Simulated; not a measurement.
In2O (model cell, started as cuprite): relaxing the cell for a phonon run. Symmetry: Pn-3m, No. 224, cubic system. The conventional cell has a = 5.024 Å, b = 5.024 Å, c = 5.024 Å, α = 90.00°, β = 90.00°, γ = 90.00°. O has 4 In at 2.18 Å nearest. Nearest to In lie 2 O at 2.18 Å. Farther neighbours and most contacts between anions are not listed. The calculation used DFT PBEsol, scalar-relativistic, plane waves, PAW, with cutoff 420 eV, 8×8×8 k-mesh, Methfessel-Paxton occupations, smearing width 0.2 eV in one of its runs. The space group after relaxation (within 0.01 Å) is Pn-3m and the lattice constant a is 5.024 Å. The lattice constant b is 5.024 Å. The lattice constant c is 5.024 Å. The volume per atom is 21.1 Å³. It took 4 runs, 18 s in all on 8 threads of Intel Xeon Platinum 8488C (Sapphire Rapids), shared host (the runs of this entry). The forces vanish by symmetry and the pressure is -0.002 GPa, within the tolerances set. The cell now holds 21.13 Å³/atom. The relaxation keeps the symmetry of its start, so it says nothing on stability against lower symmetry. The structure was built from a prototype and need not be the compound's stable phase. The starting cell was built on a prototype and not taken from a measurement, so the phase need not exist.

[Hosts, paths, dates, database ids (printed as entryN), source tags and the programs' standing remarks are cut or masked in the printed files.]
